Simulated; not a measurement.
Records of electronic-structure calculations. Some values are withheld and marked by numbers in brackets.

ScI3 (model cell, started as ReO3 type): from the cell to its phonons. Symmetry: Pm-3m, No. 221, cubic system. Conventional cell: a = 5.676 Å, b = 5.676 Å, c = 5.676 Å, α = 90.00°, β = 90.00°, γ = 90.00°. Nearest to Sc lie 6 I at 2.84 Å. Nearest to I lie 2 Sc at 2.84 Å. Farther neighbours and most contacts between anions are not listed. The calculation used DFT PBEsol, scalar-relativistic, plane waves, PAW, with cutoff 420 eV, 6×6×6 k-mesh, 2×2×2 q-mesh, fixed occupations in one of its runs. The space group after relaxation (within 0.01 Å) is Pm-3m, the volume per atom is 45.7 Å³ and the gap on the k-mesh is 1.09 eV. The highest optical mode at the zone centre (no LO-TO term) is [1] and the top of the zone-centre spectrum with the field is 239 cm⁻¹. The lowest optical zone-centre mode is 31.5 cm⁻¹. The mean high-frequency dielectric constant is 6.01, the mean static dielectric constant is 53.7 and the largest Born charge (third of the trace) is 5.74 e. The lowest mode on the q mesh (acoustic modes at Γ apart) is -29.7 cm⁻¹, the highest frequency on the path or at a solved wavevector is 239 cm⁻¹ and for “imaginary modes on the 2×2×2 q mesh” the answer is yes. It took 6 runs, 5.6 min in all on 4 threads of Intel Xeon 6975P-C (Granite Rapids), shared host (the runs of this entry). The structure was built from a prototype and need not be the compound's stable phase. The program's warnings: vibrations at or below zero. Spin-orbit coupling is left out, which can matter for the heavy elements here. The starting cell was built on a prototype and not taken from a measurement, so the phase need not exist. These are harmonic frequencies at zero temperature: anharmonic shifts, linewidths and thermal expansion are left out.

Q: Give the missing entries.

[1] highest optical mode at the zone centre (no LO-TO term) (ScI3 (model cell, started as ReO3 type)): 138 cm⁻¹. Without the field, the optical modes at Γ span 31 to 138 cm⁻¹.

[Hosts, paths, dates, database ids (printed as entryN), source tags and the programs' standing remarks are cut or masked in the printed files.]
